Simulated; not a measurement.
The electronic bands computed for In chain started as a strip of triangles.

Computed with an electronic-structure code: DFT r2SCAN, plane waves, PAW; channels and complex bands of a perfect chain. Run with cutoff 500 eV, 1×1×29 k-mesh, smearing width 0.05 eV.

Electronic bands along the path, in eV, zero at the Fermi level:

```csv
point,band 11,band 12,band 13,band 14,band 15,band 16,band 17
Γ,-7.83,-5.32,-1.04,-0.81,1.21,3.34,4.18
halfway,-6.54,-4.10,0.44,0.61,2.60,4.49,4.59
Z,-2.38,-2.38,-0.06,-0.06,4.11,4.11,4.43
```

The electronic bands as a text plot (rows in eV, shown from -7.8 to 3.9 only):

```
    3.6 |    ***************           **    ******       *****
    3.1 |****                           *****      ********
    2.6 |                          *****   **       ****
    2.1 |                   *******          **  ******
    1.7 |           ********                ******     ***
    1.2 |***********                    ******   **       **
    0.7 |                           *****          *        ***
    0.2 |                    ********               **         **
   -0.3 |             **********                      ***      **
   -0.8 |****************                                ** ***
   -1.3 |***                                             ****
   -1.7 |                                             ***    **
   -2.2 |                                          ***         **
   -2.7 |                                       ***           ***
   -3.2 |                                  *****            **
   -3.7 |                             *****              ***
   -4.2 |                        *****               ****
   -4.7 |                ********                  **
   -5.2 |****************                      ****
   -5.6 |                                  ****
   -6.1 |                             *****
   -6.6 |                         ****
   -7.1 |                 ********
   -7.6 |*****************
         Γ                                                      Z
```

Q: Read off the main features.

An even count of 26 valence electrons could fill 13 bands, but bands overlap in energy here, so the system is a metal. Of the bands kept, 2 cross the Fermi level on this path.

The run (SCF, transmission, bands and DOS, r2SCAN, In, 2 atoms, k-mesh 1×1×29, cutoff 500 eV) took 20 s on 4 threads of Arm Neoverse V1, shared host.

[Logs are printed without paths, hosts, clocks, repeated set-up lines and the standing remarks that a program may print on its own settings, such as how far it seeks lower states.]

[Hosts, paths, dates, database ids (printed as entryN), source tags and the programs' standing remarks are cut or masked in the printed files.]
